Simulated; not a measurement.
# Se chain started as a dimerised line: period, moment and channels by functional, part 2 of 4

Wanted: the relaxed geometry and the open channels of the Se chain started as a dimerised line, by several methods.

DFT PBE, plane waves, PAW; relaxation of a chain's period (the session's first sound run).

So far. Step 2 (The relaxed wire, level PBE, cutoff 420 eV): The cell's length comes to 4.876 Å with no moment.

### Step 3. Bands of the perfect wire, level PBE, functional PBE

This step: DFT PBE, plane waves, PAW; channels and complex bands of a perfect chain.

At the relaxed period the Bloch states of the perfect chain are found at each energy: those that move forward count the open channels, and those that decay describe how a disturbance dies away inside the wire itself. An energy step of 0.035 eV is under the 0.039 eV that the program asks for its thermal average at 300 K.

input.yaml

```yaml
crystal:
  lattice:
    - [7.5, 0.0, 0.0]
    - [0.0, 7.5, 0.0]
    - [0.0, 0.0, 4.876089104]
  atoms:
    - { symbol: Se, position: [0.5, 0.5, 0.99556228] }
    - { symbol: Se, position: [0.5, 0.5, 0.45443772] }
kpoints:
  mp_grid: { grid: [1, 1, 17] }
  band_path: { path: ["Γ", Z], npoints: 60 }
scf:
  occupations: { method: fermi_dirac, width: 0.05 }
hamiltonian:
  xc: pbe
output:
  transmission:
    e_range: [-2, 2]
    de: 0.035
    kmesh: [1, 1]
    reduced_basis: true
    leads: [[0, 0]]
  dos: { projected: true, e_range: [-6, 4] }
  write_potential: true
  write_density: true
  volumetric_format: npy
  elf: true
```

On the command line:

```
> dft run input.yaml --threads 4 --pin off --max-ram 8192MiB --backend cpu --events-out ev --progress --plain --runs-dir out
```

Numbers of over 12 decimals in the logs are rounded to 6 here.

The log of the run:

```text
[...]
Crystal: 2 atoms, lattice volume = 274.280 Å³
Basis set: ecut = 420 eV, 5353 PW (Γ)
Bands: 20, of which v1, the nominal top of the filled ones, is band 16 counted from 1 (15 counted from 0)
Symmetry: 16 space group operations
[...]
k-points: 9 of 17
[...]
SCF iter   1: F=—  HF=-10937.077939 eV  |F-HF|=—  |Δ(HF+E_count)|=         —  Δρ=2.54e-3  dr2=2.56e-2  ethr=1.77e-3  ⟨swp⟩=6.8  Hψ=871  notcnv=0
[...]
SCF iter   6: F=-10937.071953 eV  HF=-10937.071953 eV  |F-HF|=9.24e-8  |Δ(HF+E_count)|=   4.77e-7  Δρ=3.65e-6  dr2=4.48e-8  ethr=3.13e-10  ⟨swp⟩=6.2  Hψ=740  notcnv=0
SCF 1 converged in 6 iterations: F = -10937.071953 eV  dr2 = 4.48e-8
[...]
NSCF: frozen V_eff on 61 k-points
transmission: 6 of 36 steps passed
transmission: 12 of 36 steps passed
[...]
transmission: 36 of 36 steps passed
WARN: The output density's exchange-correlation potential varies sharply where the density is thin. Do not read a vacuum level from v_tot or v_xc, or from such a field of the output density. On a cell that repeats whose density bears no net charge and no dipole along the vacuum's axis use v_es (v_loc + v_h of the components); under efield.dipole_correction with no amplitude use v_es + v_field, which holds any externa [...]
SCF converged after 6 iterations
Free energy (F): -10937.071953 eV
[...]
Internal energy: -10937.057497 eV  (E = F + TS)
E sigma→0 (E₀):  -10937.064725 eV
Entropy (-TS):   -0.014456 eV (-7.228 meV/atom)
Fermi energy:    -3.029766 eV
[...]
--- Band table (eV; the first three rows and the last of 9) ---
  k-point 0: bands = [... 12 lower, -9.0251, -6.0383, -6.0383, -2.2257, -2.2257, 0.8943, 2.6899, 3.8655]
  k-point 1: bands = [... 12 lower, -8.8736, -6.0205, -6.0205, -2.2834, -2.2834, 0.9156, 2.7115, 3.8868]
  k-point 2: bands = [... 12 lower, -8.4630, -5.9672, -5.9672, -2.4459, -2.4459, 0.9796, 2.7765, 3.9508]
  k-point 8: bands = [... 12 lower, -5.1837, -5.1837, -4.1906, -3.9954, -3.9954, -1.6003, 2.2758, 2.6791]
--- Transmission ---
  basis      : 497 plane waves across, 6 finite elements along
  points     : 1, standing for a mesh of 1 x 1
  filling    : by the input's occupations and mesh, since the crystals that have channels conduct as metals do. If one of these is a semiconductor, that mesh has misplaced its level
  energies   : 115 from -2.000000 to 1.990000 eV about the Fermi level, 0.035000 eV apart; the leads are filled to 0.000000 eV, and channels, transmission and decay are at -0.005000 eV
  crystal 0  : Se2, at the sites [0, 0], period 4.8761 Å: whole cells are its period
    offset         : up to 0.0000 Å between an atom of the period and one for which it stands
    filled         : 22.8 meV over the level at which it is neutral
    channels       : 2.000000e0 a spin
    conductance    : 2.7549e14 S/m² at 300 K; may be off by some 0.0 % by where its bands' edges are placed, 0.0 % from the distance to neutral
```

It took 11 s on 4 threads of Arm Neoverse V2, shared host; peak memory 0.51 GiB.

In the SCF lines HF is the Harris–Foulkes energy and dr2 the Hartree energy of the density residual, in eV; the loop may stop once dr2 is under the threshold and the program's other checks hold. Hψ counts applications of the Hamiltonian.

This step gave:

* energy at zero smearing: -10937.0647 eV
* channels at the energy nearest the Fermi level, one spin: 2
* conductance of the lead as this run defines it: 2.000 G₀
* band gap: 0 eV

Open channels of the lead, one spin against energy, zero at the Fermi level:

| energy (eV) | open channels of the lead, one spin |
| --- | --- |
| -2.00 | 1 |
| -1.90 | 1 |
| -1.79 | 1 |
| -1.69 | 1 |
| -1.58 | 1 |
| -1.48 | 1 |
| -1.37 | 1 |
| -1.23 | 1 |
| -1.12 | 1 |
| -1.02 | 0 |
| -0.92 | 2 |
| -0.81 | 2 |
| -0.70 | 2 |
| -0.60 | 2 |
| -0.49 | 2 |
| -0.39 | 2 |
| -0.28 | 2 |
| -0.18 | 2 |
| -0.07 | 2 |
| -0.01 | 2 |
| 0.07 | 2 |
| 0.17 | 2 |
| 0.28 | 2 |
| 0.38 | 2 |
| 0.48 | 2 |
| 0.59 | 2 |
| 0.69 | 2 |
| 0.80 | 2 |
| 0.91 | 0 |
| 1.01 | 0 |
| 1.11 | 0 |
| 1.22 | 0 |
| 1.36 | 1 |
| 1.47 | 1 |
| 1.57 | 1 |
| 1.68 | 1 |
| 1.78 | 1 |
| 1.89 | 1 |
| 1.99 | 1 |

The slowest values at each energy, most degenerate partners merged, listed up to 1.5 1/Å. Im kz of the slowest decaying states against energy, zero at the Fermi level:

| energy (eV) | decay 1 (Å⁻¹) | decay 2 (Å⁻¹) | decay 3 (Å⁻¹) | decay 4 (Å⁻¹) |
| --- | --- | --- | --- | --- |
| -2.0000 | 0.0998 | 1.25 | 1.43 | - |
| -1.7550 | 0.139 | 1.23 | 1.41 | - |
| -1.5100 | 0.141 | 1.20 | 1.38 | 1.50 |
| -1.2650 | 0.118 | 1.17 | 1.36 | 1.47 |
| -0.9850 | 0.0316 | 1.14 | 1.33 | 1.45 |
| -0.7400 | 0.0612 | 1.11 | 1.31 | 1.43 |
| -0.4950 | 0.076 | 1.08 | 1.28 | 1.40 |
| -0.2500 | 0.0842 | 1.05 | 1.26 | 1.38 |
| -0.0050 | 0.0879 | 1.02 | 1.23 | 1.36 |
| 0.2400 | 0.0878 | 0.988 | 1.20 | 1.33 |
| 0.4850 | 0.0838 | 0.955 | 1.18 | 1.31 |
| 0.7650 | 0.0739 | 0.915 | 1.14 | 1.28 |
| 1.0100 | 0.0587 | 0.138 | 0.879 | 1.12 |
| 1.2550 | 0.0284 | 0.197 | 0.842 | 1.09 |
| 1.5000 | 0.237 | 0.802 | 1.06 | 1.20 |
| 1.7450 | 0.266 | 0.761 | 1.03 | 1.17 |

Electronic bands along the path, in eV, zero at the Fermi level:

| point | band 13 | band 14 | band 15 | band 16 | band 17 | band 18 | band 19 | band 20 |
| --- | --- | --- | --- | --- | --- | --- | --- | --- |
| Γ | -6.00 | -3.01 | -3.01 | 0.80 | 0.80 | 3.92 | 5.72 | 6.90 |
| halfway | -3.96 | -2.70 | -2.70 | -0.02 | -0.02 | 4.29 | 4.87 | 6.11 |
| Z | -2.14 | -2.14 | -1.06 | -0.99 | -0.99 | 1.32 | 5.42 | 5.58 |

The electronic bands as a text plot (rows in eV, shown from -6.0 to 5.6 only):

```
    5.3 |                       ****                     ********
    4.9 |                           **        ***********
    4.4 |                     ****************
    3.9 |*********************           ***
    3.4 |                                   ****
    2.9 |                                       ***
    2.4 |                                          ***
    2.0 |                                             ****
    1.5 |                                                 *******
    1.0 |******
    0.5 |      ***************
    0.0 |                     ***********
   -0.4 |                                **********
   -0.9 |                                          **************
   -1.4 |                                               ******
   -1.9 |                                           ****
   -2.4 |                               *************************
   -2.9 |*******************************    ****
   -3.3 |                               ****
   -3.8 |                           ****
   -4.3 |                       ****
   -4.8 |                  *****
   -5.3 |            ******
   -5.8 |************
         Γ                                                      Z
```

Valence density in the ca plane at fractional y = 0.500, with atoms of Se within 0.2 Å of it. It is the smooth field of the valence electrons, not physical close to the nuclei.

Values in e/Å³, 21 rows by 14 columns, each cell a mean:
```
 0  0  0  0  0  0  0  0  0  0  0  0  0  0
 0  0  0  0  0  0  0  0  0  0  0  0  0  0
 0  0  0  0  0  0  0  0  0  0  0  0  0  0
 0  0  0  0  0  0  0  0  0  0  0  0  0  0
 0  0  0  0  0  0  0  0  0  0  0  0  0  0
 0  0  0  0  0  0  0  0  0  0  0  0  0  0
 0  0  0  0  0  0  0  0  0  0  0  0  0  0
 1  0  0  0  0  0  1  1  0  0  0  0  0  1
 3  1  1  0  1  2  4  2  1  0  0  0  1  3
21  6  1  1  1  8 21 12  2  0  0  1  3 14
33  9  1  1  1 12 33 19  3  1  0  1  4 22
 8  3  1  1  1  4  8  5  1  0  0  0  2  6
 1  1  0  0  0  1  1  1  0  0  0  0  1  1
 0  0  0  0  0  0  0  0  0  0  0  0  0  0
 0  0  0  0  0  0  0  0  0  0  0  0  0  0
 0  0  0  0  0  0  0  0  0  0  0  0  0  0
 0  0  0  0  0  0  0  0  0  0  0  0  0  0
 0  0  0  0  0  0  0  0  0  0  0  0  0  0
 0  0  0  0  0  0  0  0  0  0  0  0  0  0
 0  0  0  0  0  0  0  0  0  0  0  0  0  0
 0  0  0  0  0  0  0  0  0  0  0  0  0  0
```
Columns run along c (4.9 Å), rows up along a (7.5 Å). Atoms in or near the plane, at fractional coordinates: Se at (0.00, 0.50), Se at (0.45, 0.50).

Electrostatic potential energy in the ca plane at fractional y = 0.500, with atoms of Se within 0.2 Å of it. With pseudopotentials it is smooth inside the atoms' cores, unlike the true potential.

Values in eV, 21 rows by 14 columns, each cell a mean:
```
  2   2   2   2   2   2   2   2   2   2   2   2   2   2
  2   2   2   2   2   2   2   2   2   2   2   2   2   2
  2   2   2   2   2   2   2   2   2   2   2   2   2   2
  2   2   2   2   2   2   2   2   2   2   2   2   2   2
  2   2   2   2   2   2   2   2   2   2   2   2   2   2
  1   1   2   2   2   1   1   1   2   2   2   2   2   1
 -2  -1   0   1   0  -1  -2  -1   0   1   1   1   0  -1
-14  -9  -4  -2  -4 -10 -14 -12  -6  -1   0  -2  -6 -12
-21 -21 -13  -7 -15 -22 -21 -21 -18  -6  -3  -7 -19 -21
-11 -19 -21 -13 -23 -17 -11 -14 -22 -12  -5 -14 -22 -13
 -9 -17 -22 -15 -24 -14  -9 -12 -21 -14  -6 -16 -20 -11
-16 -22 -18 -10 -19 -21 -16 -19 -22  -9  -4 -11 -22 -18
-20 -16  -7  -4  -8 -17 -20 -18 -11  -3  -1  -4 -12 -19
 -5  -3  -1   0  -1  -4  -5  -4  -2   0   1   0  -2  -4
  0   1   1   1   1   1   0   1   1   2   2   2   1   1
  2   2   2   2   2   2   2   2   2   2   2   2   2   2
  2   2   2   2   2   2   2   2   2   2   2   2   2   2
  2   2   2   2   2   2   2   2   2   2   2   2   2   2
  2   2   2   2   2   2   2   2   2   2   2   2   2   2
  2   2   2   2   2   2   2   2   2   2   2   2   2   2
  2   2   2   2   2   2   2   2   2   2   2   2   2   2
```
Columns run along c (4.9 Å; values clipped at the 3rd and 97th percentile), rows up along a (7.5 Å). Atoms in or near the plane, at fractional coordinates: Se at (0.00, 0.50), Se at (0.45, 0.50).

ELF in the ca plane at fractional y = 0.500, with atoms of Se within 0.2 Å of it. It is the smooth field of the valence electrons, not physical close to the nuclei.

Values, 21 rows by 14 columns, each cell a mean:
```
0.00 0.00 0.00 0.00 0.00 0.00 0.00 0.00 0.00 0.00 0.00 0.00 0.00 0.00
0.01 0.00 0.00 0.00 0.00 0.00 0.01 0.01 0.00 0.00 0.00 0.00 0.00 0.01
0.03 0.02 0.01 0.01 0.01 0.02 0.03 0.03 0.02 0.01 0.01 0.01 0.02 0.03
0.11 0.06 0.03 0.02 0.03 0.07 0.11 0.12 0.07 0.03 0.02 0.04 0.08 0.12
0.29 0.18 0.09 0.06 0.10 0.20 0.30 0.31 0.20 0.08 0.05 0.09 0.21 0.31
0.56 0.40 0.22 0.16 0.24 0.44 0.57 0.58 0.42 0.17 0.10 0.21 0.45 0.59
0.75 0.62 0.41 0.31 0.43 0.65 0.76 0.77 0.65 0.31 0.17 0.37 0.67 0.78
0.81 0.72 0.56 0.47 0.58 0.74 0.82 0.83 0.76 0.44 0.23 0.50 0.77 0.83
0.72 0.71 0.64 0.59 0.65 0.71 0.72 0.78 0.78 0.52 0.29 0.57 0.79 0.77
0.32 0.52 0.66 0.65 0.66 0.47 0.33 0.50 0.72 0.54 0.31 0.59 0.71 0.47
0.18 0.43 0.65 0.67 0.65 0.37 0.18 0.38 0.69 0.54 0.32 0.59 0.67 0.34
0.57 0.65 0.65 0.63 0.66 0.63 0.58 0.68 0.77 0.53 0.30 0.58 0.77 0.67
0.80 0.73 0.61 0.53 0.62 0.75 0.81 0.83 0.78 0.48 0.26 0.54 0.79 0.83
0.79 0.68 0.49 0.38 0.51 0.70 0.80 0.81 0.71 0.37 0.20 0.43 0.73 0.81
0.66 0.51 0.30 0.22 0.32 0.55 0.67 0.68 0.53 0.23 0.13 0.28 0.56 0.69
0.42 0.28 0.14 0.10 0.15 0.30 0.43 0.43 0.29 0.12 0.07 0.14 0.31 0.44
0.17 0.10 0.05 0.04 0.05 0.12 0.18 0.18 0.12 0.05 0.03 0.06 0.13 0.19
0.06 0.03 0.02 0.01 0.02 0.04 0.06 0.06 0.04 0.02 0.01 0.02 0.04 0.06
0.01 0.01 0.00 0.00 0.00 0.01 0.01 0.01 0.01 0.01 0.00 0.01 0.01 0.01
0.00 0.00 0.00 0.00 0.00 0.00 0.00 0.00 0.00 0.00 0.00 0.00 0.00 0.00
0.00 0.00 0.00 0.00 0.00 0.00 0.00 0.00 0.00 0.00 0.00 0.00 0.00 0.00
```
Columns run along c (4.9 Å), rows up along a (7.5 Å). Atoms in or near the plane, at fractional coordinates: Se at (0.00, 0.50), Se at (0.45, 0.50).

By hand: the program gives 2.7549 × 10^14 S/m² over the cell's cross-section of 56.25 Å² = 5.625 × 10^-19 m², so one cell conducts 1.550 × 10^-4 S. Divided by G0 = 2e²/h = 7.748 × 10^-5 S this is 2.00 G0, a resistance of 6.45 kΩ.

At the computed energy nearest the Fermi level there are 2 channels a spin, and the thermal average gives 2.00 G₀.

### Step 4. The relaxed wire

This step: DFT LDA, plane waves, PAW; relaxation of a chain's period.

The relaxation is repeated under another functional. LDA has no gradient terms and tends to overbind, so it marks the short end of the likely bond lengths.

input.yaml

```yaml
crystal:
  lattice:
    - [7.5, 0.0, 0.0]
    - [0.0, 7.5, 0.0]
    - [0.0, 0.0, 4.56]
  atoms:
    - { symbol: Se, position: [0.5, 0.5, 0.0], spin: 0.3 }
    - { symbol: Se, position: [0.5, 0.5, 0.45], spin: 0.3 }
magnetization:
  spin_polarized: true
kpoints:
  mp_grid: { grid: [1, 1, 18] }
scf:
  occupations: { method: fermi_dirac, width: 0.05 }
hamiltonian:
  xc: lda
relax:
  cell: { fix: [a, b, alpha, beta, gamma] }
  max_steps: 60
```

The log of the run:

```text
[...]
Crystal: 2 atoms, lattice volume = 256.500 Å³
Basis set: ecut = 420 eV, 5039 PW (Γ)
Bands: 21, of which v1, the nominal top of the filled ones, is band 16 counted from 1 (15 counted from 0)
Symmetry: 16 space group operations
[...]
k-points: 10 of 18
[...]
Starting moments: Σ|m| = 0.6 μB on 2 of 2 sites
[...]
0.000000       0.000000      -0.000843
  P = ⅓ Tr σ = 0.0525 GPa (0.525 kbar)
--- Relaxed structure (6 steps of the walk, 6 accepted, 1 SCFs on fresh bases) ---
[...]
cell:  # Å, volume = 268.0845 Å³
    - [7.5, 0.0, 0.0]
    - [0.0, 7.5, 0.0]
    - [0.0, 0.0, 4.765947]
  atoms:
    - { symbol: Se, position: [0.500000, 0.500000, -0.00826159] }
    - { symbol: Se, position: [0.500000, 0.500000, 0.458262] }
[key lines of the parts left out:]
SCF converged after 6 iterations
Magnetization: -0.0000 μB (16.0000 up, 16.0000 down)
Free energy (F): -10764.878045 eV
Fermi energy:    -3.153284 eV
```

It took 10 s on 4 threads; peak memory 0.52 GiB; 37 s of CPU time.

Step by step:

| step | energy less that of the first step (eV) | largest force component (eV/Å) | pressure (GPa) | volume (Å³) |
| --- | --- | --- | --- | --- |
| 1 | 0.0000 | 3.3190 | 2.29 | 256.50 |
| 2 | -0.3239 | 0.2282 | -0.11 | 269.00 |
| 3 | -0.3266 | 0.0970 | 0.01 | 268.15 |
| 4 | -0.3270 | 0.0122 | 0.06 | 267.88 |
| 5 | -0.3270 | 0.0042 | 0.05 | 268.09 |
| 6 | -0.3270 | 0.0002 | 0.05 | 268.08 |
| 7* | -0.3274 | 0.0002 | 0.05 | 268.08 |

Relaxation steps marked * repeat the geometry before them on a plane-wave basis chosen anew for their cell, so energy and pressure can jump there.

Forces are held to the 16 operations that the run works with; a distortion that breaks them can't arise in this run.

| cell as run | before | after | change |
| --- | --- | --- | --- |
| c (Å) | 4.560 | 4.766 | +4.5 % |

The atoms that moved most (Å, along periodic axes as changes of fractional coordinates times the final cell, across vacuum about the mean position):

| atom | dx | dy | dz | length |
| --- | --- | --- | --- | --- |
| Se1 | 0.000 | 0.000 | -0.039 | 0.039 |
| Se2 | 0.000 | 0.000 | 0.039 | 0.039 |

The relaxed structure:

```
Se
1.0
     7.50000    0.00000    0.00000
     0.00000    7.50000    0.00000
     0.00000    0.00000    4.76595
Se
2
Direct
  0.50000 0.50000 0.99174
  0.50000 0.50000 0.45826
```

The cell's length comes to 4.766 Å, -2.3 % against the first run, with no moment.

### Step 5. The perfect wire, level LDA, functional LDA

This step: DFT LDA, plane waves, PAW; channels and complex bands of a perfect chain.

The channels are counted again under LDA, at the period that it gave.

input.yaml

```yaml
crystal:
  lattice:
    - [7.5, 0.0, 0.0]
    - [0.0, 7.5, 0.0]
    - [0.0, 0.0, 4.76594657]
  atoms:
    - { symbol: Se, position: [0.5, 0.5, 0.991738408] }
    - { symbol: Se, position: [0.5, 0.5, 0.458261592] }
kpoints:
  mp_grid: { grid: [1, 1, 17] }
  band_path: { path: ["Γ", Z], npoints: 60 }
scf:
  occupations: { method: fermi_dirac, width: 0.05 }
hamiltonian:
  xc: lda
output:
  transmission:
    e_range: [-2, 2]
    de: 0.035
    kmesh: [1, 1]
    reduced_basis: true
    leads: [[0, 0]]
  dos: { projected: true, e_range: [-6, 4] }
```

The log of the run:

```text
[...]
Crystal: 2 atoms, lattice volume = 268.084 Å³
Basis set: ecut = 420 eV, 5223 PW (Γ)
Bands: 20, of which v1, the nominal top of the filled ones, is band 16 counted from 1 (15 counted from 0)
Symmetry: 16 space group operations
[...]
k-points: 9 of 17
[...]
k-point 8: bands = [... 12 lower, -5.2946, -5.2946, -4.2586, -4.2586, -3.9682, -1.7287, 2.3115, 2.7228]
--- Transmission ---
  basis      : 497 plane waves across, 6 finite elements along
  points     : 1, standing for a mesh of 1 x 1
[...]
crystal 0  : Se2, at the sites [0, 0], period 4.7659 Å: whole cells are its period
[...]
filled         : 32.6 meV over the level at which it is neutral
    channels       : 2.000000e0 a spin
[...]
[key lines of the parts left out:]
SCF converged after 6 iterations
Free energy (F): -10764.875378 eV
Fermi energy:    -3.119030 eV
```

Run time: 11 s. Hardware: 4 threads; peak memory 0.5 GiB.

Open channels of the lead, one spin against energy, zero at the Fermi level:

| energy (eV) | open channels of the lead, one spin |
| --- | --- |
| -2.00 | 1 |
| -1.90 | 1 |
| -1.79 | 1 |
| -1.69 | 1 |
| -1.58 | 1 |
| -1.48 | 1 |
| -1.37 | 1 |
| -1.23 | 1 |
| -1.12 | 3 |
| -1.02 | 3 |
| -0.92 | 3 |
| -0.81 | 3 |
| -0.70 | 2 |
| -0.60 | 2 |
| -0.49 | 2 |
| -0.39 | 2 |
| -0.28 | 2 |
| -0.18 | 2 |
| -0.07 | 2 |
| -0.01 | 2 |
| 0.07 | 2 |
| 0.17 | 2 |
| 0.28 | 2 |
| 0.38 | 2 |
| 0.48 | 2 |
| 0.59 | 2 |
| 0.69 | 2 |
| 0.80 | 2 |
| 0.91 | 2 |
| 1.01 | 0 |
| 1.11 | 0 |
| 1.22 | 0 |
| 1.36 | 1 |
| 1.47 | 1 |
| 1.57 | 1 |
| 1.68 | 1 |
| 1.78 | 1 |
| 1.89 | 1 |
| 1.99 | 1 |

At the computed energy nearest the Fermi level there are 2 channels a spin, and the thermal average gives 2.00 G₀.

(Continued in part 3 of 4.)

[Logs are printed without paths, hosts, clocks, repeated set-up lines and the standing remarks that a program may print on its own settings, such as how far it seeks lower states.]

[Hosts, paths, dates, database ids (printed as entryN), source tags and the programs' standing remarks are cut or masked in the printed files.]
